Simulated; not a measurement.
**What other settings do to the phonons of BiP (model cell, started as NiAs type)**

Wanted: the effect of changed and faulty phonon settings on BiP (model cell, started as NiAs type).

Calculated with an electronic-structure code; DFT PBEsol, scalar-relativistic, plane waves, norm-conserving pseudopotentials.

The structure was built from a prototype and need not be the compound's stable phase.

### 1. Set-up

Symmetry: P6_3/mmc, No. 194, hexagonal system. The conventional cell has a = 3.968 Å, b = 3.968 Å, c = 7.176 Å, α = 90.00°, β = 90.00°, γ = 120.00°. Bi has 6 P at 2.91 Å nearest. Nearest to P lie 6 Bi at 2.91 Å. Farther neighbours are not listed.

### 2. Modes at Γ

The cell comes from relaxations at this level that are not shown. The zone centre is the only wavevector solved here; it holds the modes that light can see, as far as symmetry allows. No field response is asked, since the mesh shows no gap.

The input, input.yaml:

```yaml
crystal:
  lattice:
    - [3.9681428259, -2.8022e-06, 0.0]
    - [-1.9840689862, 3.4365138941, 0.0]
    - [0.0, 0.0, 7.1762173764]
  atoms:
    - { symbol: Bi, position: [0.0, 0.0, 0.0] }
    - { symbol: Bi, position: [0.0, 0.0, 0.5] }
    - { symbol: P, position: [0.3333333333, 0.6666666667, 0.25] }
    - { symbol: P, position: [0.6666666667, 0.3333333333, 0.75] }
kpoints:
  mp_grid: { grid: [12, 12, 8] }
hamiltonian:
  xc: pbesol
  pseudopotentials: { kind: nc }
scf:
  occupations: { method: methfessel_paxton, width: 0.2 }
output:
  eigenvalues: true
phonons:
  method: dfpt
```

Launch:

```bash
$ dft run input.yaml --threads 4 --pin off --max-ram 7168MiB --backend cpu --events-out ev --progress --plain --runs-dir out
```

Numbers of over 12 decimals in the logs are rounded to 6 here.

What it wrote:

```text
Engine: dft, aarch64-unknown-linux-gnu
Pseudopotentials: kind: nc
Pseudopotential: Bi, nc, valence charge 15, recommended cutoff 897.975746 eV (normal), Bi.nc.paw (PseudoDojo's, or run here from an input of PseudoDojo's: the run reads no file of this project's for it)
Pseudopotential: P, nc, valence charge 5, recommended cutoff 598.650497 eV (normal), P.nc.paw (PseudoDojo's, or run here from an input of PseudoDojo's: the run reads no file of this project's for it)
Functional definition: PBEsol
  exchange = pbesol_x
  correlation = pbesol_c
Crystal: 4 atoms, lattice volume = 97.859 Å³
Basis set: ecut = 897.975746 eV, 5939 PW (Γ), exchange–correlation on 80×80×144 points (8 copies of the dense FFT grid, shifted against one another)
Bands: 24, of which v1, the nominal top of the filled ones, is band 20 counted from 1 (19 counted from 0)
Symmetry: 24 space group operations
k-points: 320 of 1152 (irreducible under 2 space group operations, time reversal used)
Non-local potential: Bi, projectors of the file, l = 0: 2, l = 1: 2, l = 2: 2, l = 3: 2
Non-local potential: P, projectors of the file, l = 0: 2, l = 1: 2, l = 2: 2
Initial density: superposition of atomic densities (chi_scale 0.1, normalization cell, long waves kept (reshape's long-wave potential 0.00 eV rms))
Initial wavefunctions: pseudopotential atomic-orbital guess
Functional: x = pbesol(κ = 0.804, μ = 0.123457), c = pbesol(β = 0.046)
SCF iter   1: F=—  HF=-4821.696984 eV  |F-HF|=—  |Δ(HF+E_count)|=         —  Δρ=2.92e-2  dr2=1.72e0  ethr=3.10e-3  ⟨swp⟩=6.3  Hψ=34643  notcnv=0
preconditioner: auto → Kerker (q_TF=auto, 2.350 Å⁻¹)  [metal: Δε(μ)=0.093 eV  Ē_g=16.174 eV  σ=0.200 eV  W_gap=0.35  n_scr=22 (ndim 8)  ℏωp=23.7 eV  f_vac=0.000  D(μ)=0.90/eV (n_scr^D=2)]
SCF iter   2: F=—  HF=-4821.344627 eV  |F-HF|=—  |Δ(HF+E_count)|=   3.52e-1  S|Δr|=    0.00e0  Δρ=1.51e-2  dr2=4.06e-1  ethr=3.10e-3  ⟨swp⟩=1.4  Hψ=10568  notcnv=0
SCF iter   3: F=—  HF=-4821.248617 eV  |F-HF|=—  |Δ(HF+E_count)|=   9.60e-2  S|Δr|=    0.00e0  Δρ=2.90e-3  dr2=6.66e-3  ethr=1.02e-3  ⟨swp⟩=2.0  Hψ=10675  notcnv=0
SCF iter   4: F=—  HF=-4821.249579 eV  |F-HF|=—  |Δ(HF+E_count)|=   9.63e-4  S|Δr|=    0.00e0  Δρ=4.85e-4  dr2=2.69e-4  ethr=1.67e-5  ⟨swp⟩=2.9  Hψ=14875  notcnv=0
SCF iter   5: F=—  HF=-4821.249634 eV  |F-HF|=—  |Δ(HF+E_count)|=   5.42e-5  S|Δr|=    0.00e0  Δρ=1.73e-4  dr2=2.27e-5  ethr=6.73e-7  ⟨swp⟩=2.9  Hψ=14418  notcnv=0
SCF iter   6: F=—  HF=-4821.249637 eV  |F-HF|=—  |Δ(HF+E_count)|=   2.92e-6  S|Δr|=    0.00e0  Δρ=4.19e-5  dr2=2.88e-6  ethr=5.66e-8  ⟨swp⟩=2.0  Hψ=14135  notcnv=0
SCF iter   7: F=—  HF=-4821.249745 eV  |F-HF|=—  |Δ(HF+E_count)|=   1.09e-4  S|Δr|=    0.00e0  Δρ=7.77e-6  dr2=7.56e-8  ethr=7.20e-9  ⟨swp⟩=2.0  Hψ=10895  notcnv=0
SCF iter   8: F=—  HF=-4821.249745 eV  |F-HF|=—  |Δ(HF+E_count)|=   1.78e-8  S|Δr|=    0.00e0  Δρ=2.75e-6  dr2=6.70e-9  ethr=1.89e-10  ⟨swp⟩=2.3  Hψ=13693  notcnv=0
SCF iter   9: F=—  HF=-4821.249745 eV  |F-HF|=—  |Δ(HF+E_count)|=  2.54e-10  S|Δr|=    0.00e0  Δρ=9.24e-7  dr2=5.06e-10  ethr=1.67e-11  ⟨swp⟩=2.1  Hψ=13707  notcnv=0
SCF iter  10: F=—  HF=-4821.249745 eV  |F-HF|=—  |Δ(HF+E_count)|=  1.29e-10  S|Δr|=    0.00e0  Δρ=1.12e-7  dr2=1.07e-11  ethr=1.27e-12  ⟨swp⟩=2.6  Hψ=14031  notcnv=0
SCF iter  11: F=-4821.249745 eV  HF=-4821.249745 eV  |F-HF|=0.00e0  |Δ(HF+E_count)|=  2.73e-12  S|Δr|=    0.00e0  Δρ=2.47e-8  dr2=3.46e-13  ethr=1.00e-12  ⟨swp⟩=6.8  Hψ=39876  notcnv=0
the search or the solves at the SCF's close seem to have found levels that the self-consistency loop had missed (the run counts 3). By its estimate they hold under 1e-12 electrons; where the run keeps them, the occupations were computed again with them
SCF 1 converged in 11 iterations: F = -4821.249745 eV  dr2 = 3.46e-13
DFPT response loops at Γ: preconditioner auto → Kerker (q_TF=auto, 2.350 Å⁻¹) (partly filled bands, converged f_vac=0.000); β = 1.00, the filter's whole step (`scf.mixing.beta` (0.50) is not read by the response loops under this deck's `scf.mixing.preconditioner`; to damp them name `kerker` or `kerker_dos`, under which they read `scf.mixing.beta`, and type it under 1.00, their step now; both keys bind the ground state too); Broyden in place of MSR1
the run's response loops start from zero, take more passes and end by a threshold: the memory limit or budget leaves too little room for the subspace of the ground state's own states beside the solves, or none could be made (phonons.method)
SCF converged after 11 iterations
Stability not checked: this state was not tested for a lower state beside it, because cold or Methfessel-Paxton smearing, or corrected tetrahedra, fill the levels in a way that the test cannot read (fill_not_monotonic; see scf.lower_state_search)
Free energy (F): -4821.249745 eV
Harris-Foulkes:  -4821.249745 eV  (|F-HF|=0.00e0)
Internal energy: -4821.248203 eV  (E = F + TS)
E sigma→0 (E₀):  -4821.249360 eV
Entropy (-TS):   -0.001543 eV (-0.386 meV/atom)
Fermi energy:    10.339201 eV
--- Per-component energies (eV) ---
  E_band       = -164.374531
  E_kinetic    = 2265.714407
  E_local      = -2776.933769  (includes V_loc(G=0)·N_el)
  E_nonlocal   = -779.711067
  E_hartree    = 963.291494
  E_xc         = -1265.934164
  E_vxc        = -800.027107  (∫ρ·V_xc dr)
  E_ewald      = -3227.675104
  E_smearing   = -0.001543  (= −TS)
  E_closure    = 0.000000  (closes the sum)
  Σ components = -4821.249745   (vs F -4821.249745, Δ=0.00e0)
--- Band table (eV; the first three rows and the last of 320) ---
  k-point 0: bands = [... 16 lower, 8.7116, 9.8026, 9.8026, 10.4599, 11.3443, 12.1884, 12.1884, 12.8070]
  k-point 1: bands = [... 16 lower, 8.7468, 9.7535, 9.7535, 10.2820, 11.5373, 12.1960, 12.1960, 12.7682]
  k-point 2: bands = [... 16 lower, 8.8491, 9.6171, 9.6171, 9.9351, 11.9289, 12.2272, 12.2272, 12.6660]
  k-point 319: bands = [... 16 lower, 6.9190, 6.9190, 9.2235, 9.2235, 10.4922, 10.4922, 13.6893, 13.6893]
--- Phonons (Γ-DFPT): 4 representative perturbations + reference, on 320 of 1152 k-points (Σ response iterations 29) ---
  k mesh reduced under 2 symmetry operations, with k and −k counted as one. Each operation leaves every solved perturbation unchanged. A smaller set is not used because it would not reduce the number of displacements times k-points to solve
  ASR residual: 1.872e-4 → 0.000e0 eV/Å²; symmetrization residual: 6.361e-5 eV/Å²
  ASR residual per site (eV/Å²): 1.87e-4 1.87e-4 1.40e-4 1.40e-4
  Γ frequencies (cm⁻¹): -141.92 0.00 0.00 0.00 40.49 40.49 132.72 134.78 134.78 207.03 207.03 249.52
  non-analytic LO–TO correction: not included (Born effective charges unavailable; polar crystals: no LO–TO splitting at Γ)
```

Wall time 6 min (4 threads of Arm Neoverse V2, shared host); peak memory 5.9 GiB; 24 min of CPU time.

In the SCF lines HF is the Harris–Foulkes energy and dr2 the Hartree energy of the density residual, in eV; the loop may stop once dr2 is under the threshold and the program's other checks hold. Hψ counts applications of the Hamiltonian.

Numbers from this step:

```
volume per atom                                         : 24.46 Å³
gap on the k-mesh                                       : 0 eV
sum-rule residual before enforcement                    : 1.87e-4 eV/Å²
point group                                             : 6/mmm
highest optical mode at the zone centre (no LO-TO term) : 249.5 cm⁻¹
lowest optical zone-centre mode                         : -141.9 cm⁻¹
```

Patterns of degenerate modes are one choice out of their space. Modes at Γ, with each element's share of the kinetic energy (negative means imaginary):

```
mode  frequency (cm⁻¹)  symmetry  Bi %  P %
   1            -141.9       A2u    13   87
   2               0.0  acoustic    87   13
   3               0.0  acoustic    87   13
   4               0.0  acoustic    87   13
   5              40.5       E2u   100    0
   6              40.5       E2u   100    0
   7             132.7       B2u   100    0
   8             134.8       E1u    13   87
   9             134.8       E1u    13   87
  10             207.0       E2g     0  100
  11             207.0       E2g     0  100
  12             249.5       B1g     0  100
```

Displacements in mode 1 (-141.9 cm⁻¹), the largest set to 1:
```
Bi1  0.00  0.00 -0.15
Bi2  0.00  0.00 -0.15
P3   0.00  0.00  1.00
P4   0.00  0.00  1.00
```

Displacements in mode 12 (249.5 cm⁻¹), the largest set to 1:
```
Bi1  0.00  0.00  0.00
Bi2  0.00  0.00  0.00
P3   0.00  0.00  1.00
P4   0.00  0.00 -1.00
```

Before it was imposed, the acoustic sum rule was missed by 1.9e-4 eV/Å². Small misses are needed for a sound result but don't prove that mesh and cutoff are converged. The lowest optical mode is imaginary, 141.9i cm⁻¹, so the energy falls along it.

### 3. Test: a larger cell

The change under test: a larger cell. A larger cell should soften most modes. Against the base run the input also has a 2×2×2 q mesh and a cap on SCF iterations.

The input, input.yaml:

```yaml
crystal:
  lattice:
    - [4.2062313954, -2.9703e-06, 0.0]
    - [-2.1031131254, 3.6427047278, 0.0]
    - [0.0, 0.0, 7.606790419]
  atoms:
    - { symbol: Bi, position: [0.0, 0.0, 0.0] }
    - { symbol: Bi, position: [0.0, 0.0, 0.5] }
    - { symbol: P, position: [0.3333333333, 0.6666666667, 0.25] }
    - { symbol: P, position: [0.6666666667, 0.3333333333, 0.75] }
kpoints:
  mp_grid: { grid: [12, 12, 8] }
hamiltonian:
  xc: pbesol
  pseudopotentials: { kind: nc }
scf:
  occupations: { method: methfessel_paxton, width: 0.2 }
  max_iter: 50
output:
  eigenvalues: true
phonons:
  method: dfpt
  qmesh: [2, 2, 2]
  temperatures: { t_max: 1000, t_step: 50 }
  qpath:
    path:
      - [[0.0, 0.0, 0.0], [0.5, 0.0, 0.0], [0.33333333, 0.33333333, 0.0], [0.0, 0.0, 0.0], [0.0, 0.0, 0.5], [0.5, 0.0, 0.5], [0.33333333, 0.33333333, 0.5], [0.0, 0.0, 0.5]]
      - [[0.5, 0.0, 0.5], [0.5, 0.0, 0.0]]
      - [[0.33333333, 0.33333333, 0.5], [0.33333333, 0.33333333, 0.0]]
    npoints: 10
```

What it wrote:

```text
Warning: phonons: the dynamical matrix that this run interpolates holds no multipole term above the dipole-dipole one, and a site of this crystal is no centre of inversion, so its interpolated transverse optical and acoustic branches and sound speeds can stay off near Gamma, and the density of states and the thermodynamics with them. What a run solves at a wave vector of phonons.qpoints, Gamma apart, where the deck admits one, is free of this, and under fd what a larger phonons.supercell samples
Engine: dft, aarch64-unknown-linux-gnu
Pseudopotentials: kind: nc
Pseudopotential: Bi, nc, valence charge 15, recommended cutoff 897.975746 eV (normal), Bi.nc.paw (PseudoDojo's, or run here from an input of PseudoDojo's: the run reads no file of this project's for it)
Pseudopotential: P, nc, valence charge 5, recommended cutoff 598.650497 eV (normal), P.nc.paw (PseudoDojo's, or run here from an input of PseudoDojo's: the run reads no file of this project's for it)
Functional definition: PBEsol
  exchange = pbesol_x
  correlation = pbesol_c
Crystal: 4 atoms, lattice volume = 116.552 Å³
Basis set: ecut = 897.975746 eV, 7087 PW (Γ), exchange–correlation on 90×90×160 points (8 copies of the dense FFT grid, shifted against one another)
Bands: 24, of which v1, the nominal top of the filled ones, is band 20 counted from 1 (19 counted from 0)
Symmetry: 24 space group operations
k-points: 95 of 1152
Non-local potential: Bi, projectors of the file, l = 0: 2, l = 1: 2, l = 2: 2, l = 3: 2
Non-local potential: P, projectors of the file, l = 0: 2, l = 1: 2, l = 2: 2
Initial density: superposition of atomic densities (chi_scale 0.1, normalization cell, long waves kept (reshape's long-wave potential 0.00 eV rms))
Initial wavefunctions: pseudopotential atomic-orbital guess
Functional: x = pbesol(κ = 0.804, μ = 0.123457), c = pbesol(β = 0.046)
SCF iter   1: F=—  HF=-4821.136044 eV  |F-HF|=—  |Δ(HF+E_count)|=         —  Δρ=2.80e-2  dr2=2.19e0  ethr=3.10e-3  ⟨swp⟩=6.1  Hψ=10185  notcnv=0
preconditioner: auto → Kerker (q_TF=auto, 2.283 Å⁻¹)  [metal: Δε(μ)=0.073 eV  Ē_g=7.223 eV  σ=0.200 eV  W_gap=0.29  n_scr=22 (ndim 8)  ℏωp=15.4 eV  f_vac=0.000  D(μ)=0.30/eV (n_scr^D=0)]
SCF iter   2: F=—  HF=-4820.713606 eV  |F-HF|=—  |Δ(HF+E_count)|=   4.22e-1  S|Δr|=    0.00e0  Δρ=1.34e-2  dr2=4.15e-1  ethr=3.10e-3  ⟨swp⟩=2.0  Hψ=3336  notcnv=0
SCF iter   3: F=—  HF=-4820.633778 eV  |F-HF|=—  |Δ(HF+E_count)|=   7.98e-2  S|Δr|=    0.00e0  Δρ=3.56e-3  dr2=1.35e-2  ethr=1.04e-3  ⟨swp⟩=2.0  Hψ=2884  notcnv=0
SCF iter   4: F=—  HF=-4820.633835 eV  |F-HF|=—  |Δ(HF+E_count)|=   5.75e-5  S|Δr|=    0.00e0  Δρ=6.47e-4  dr2=1.01e-3  ethr=3.37e-5  ⟨swp⟩=2.1  Hψ=3242  notcnv=0
SCF iter   5: F=—  HF=-4820.633777 eV  |F-HF|=—  |Δ(HF+E_count)|=   5.80e-5  S|Δr|=    0.00e0  Δρ=1.61e-4  dr2=5.33e-5  ethr=2.54e-6  ⟨swp⟩=2.0  Hψ=3122  notcnv=0
SCF iter   6: F=—  HF=-4820.633782 eV  |F-HF|=—  |Δ(HF+E_count)|=   5.33e-6  S|Δr|=    0.00e0  Δρ=2.75e-5  dr2=2.12e-6  ethr=1.33e-7  ⟨swp⟩=2.1  Hψ=3300  notcnv=0
SCF iter   7: F=—  HF=-4820.633754 eV  |F-HF|=—  |Δ(HF+E_count)|=   2.79e-5  S|Δr|=    0.00e0  Δρ=6.50e-6  dr2=7.82e-8  ethr=5.31e-9  ⟨swp⟩=2.3  Hψ=3799  notcnv=0
SCF iter   8: F=—  HF=-4820.633754 eV  |F-HF|=—  |Δ(HF+E_count)|=   1.53e-8  S|Δr|=    0.00e0  Δρ=1.17e-6  dr2=2.00e-9  ethr=1.95e-10  ⟨swp⟩=2.3  Hψ=4078  notcnv=0
SCF iter   9: F=—  HF=-4820.633754 eV  |F-HF|=—  |Δ(HF+E_count)|=  2.62e-10  S|Δr|=    0.00e0  Δρ=5.94e-7  dr2=2.39e-10  ethr=5.00e-12  ⟨swp⟩=2.0  Hψ=4199  notcnv=0
SCF iter  10: F=—  HF=-4820.633754 eV  |F-HF|=—  |Δ(HF+E_count)|=  2.36e-11  S|Δr|=    0.00e0  Δρ=8.35e-8  dr2=1.19e-11  ethr=1.00e-12  ⟨swp⟩=2.1  Hψ=3449  notcnv=0
SCF iter  11: F=-4820.633754 eV  HF=-4820.633754 eV  |F-HF|=1.82e-12  |Δ(HF+E_count)|=  5.46e-12  S|Δr|=    0.00e0  Δρ=2.90e-8  dr2=1.78e-12  ethr=1.00e-12  ⟨swp⟩=7.7  Hψ=13154  notcnv=0
SCF 1 converged in 11 iterations: F = -4820.633754 eV  dr2 = 1.78e-12
[...]
eigensolver tolerance schedule: the retry pair's looser diagonalisation over-reported the residual by 18410.84 of it (diagonalisation noise at an unbounded share of the residual, at the tolerance the schedule requests for it); recorded, not acted on — ethr = c·dr2/N_el stays at c = 1.0e-1
[...]
SCF 2 converged in 6 iterations: F = -4820.633754 eV  dr2 = 5.06e-12
phonons: the bands overlap, so this run is a metal and interpolates without the dipole-dipole term. If the crystal is really an insulator or semiconductor, its LO-TO splitting is missing
NSCF: frozen V_eff on 95 k-points
NSCF: frozen V_eff on 580 k-points
DFPT response loops at q = (0, 0, 0) (fractional): preconditioner auto → Kerker (q_TF=auto, 2.283 Å⁻¹) (partly filled bands, converged f_vac=0.000); β = 1.00, the filter's whole step (`scf.mixing.beta` (0.50) is not read by the response loops under this deck's `scf.mixing.preconditioner`; to damp them name `kerker` or `kerker_dos`, under which they read `scf.mixing.beta`, and type it under 1.00, their step now; both keys bind the ground state too); Broyden in place of MSR1
the response loops of the zone centre start from zero, take more passes and end by a threshold: the memory limit or budget leaves too little room for the subspace of the ground state's own states beside the solves, or none could be made (phonons.method)
NSCF: frozen V_eff on 1160 k-points
NSCF: frozen V_eff on 1160 k-points
DFPT response loops at q = (0, 0, -0.5) (fractional): mixed as the last ones told, above
phonons.qmesh, q = [0.0000, 0.0000, -0.5000]: its response loops start from zero, take more passes and end by a threshold: the memory limit or budget leaves too little room for the subspace of the ground state's own states beside the solves, or none could be made (phonons.method)
```

The job ended after 12 min (4 threads; peak memory 6.8 GiB).

The run was cut off at the time limit after its SCF cycle had converged; no result of it is taken.

The fault put into the input: a cell 6 % too long on each side.

(Continued in part 2 of 2.)

[Logs are printed without paths, hosts, clocks, repeated set-up lines and the standing remarks that a program may print on its own settings, such as how far it seeks lower states.]

[Hosts, paths, dates, database ids (printed as entryN), source tags and the programs' standing remarks are cut or masked in the printed files.]
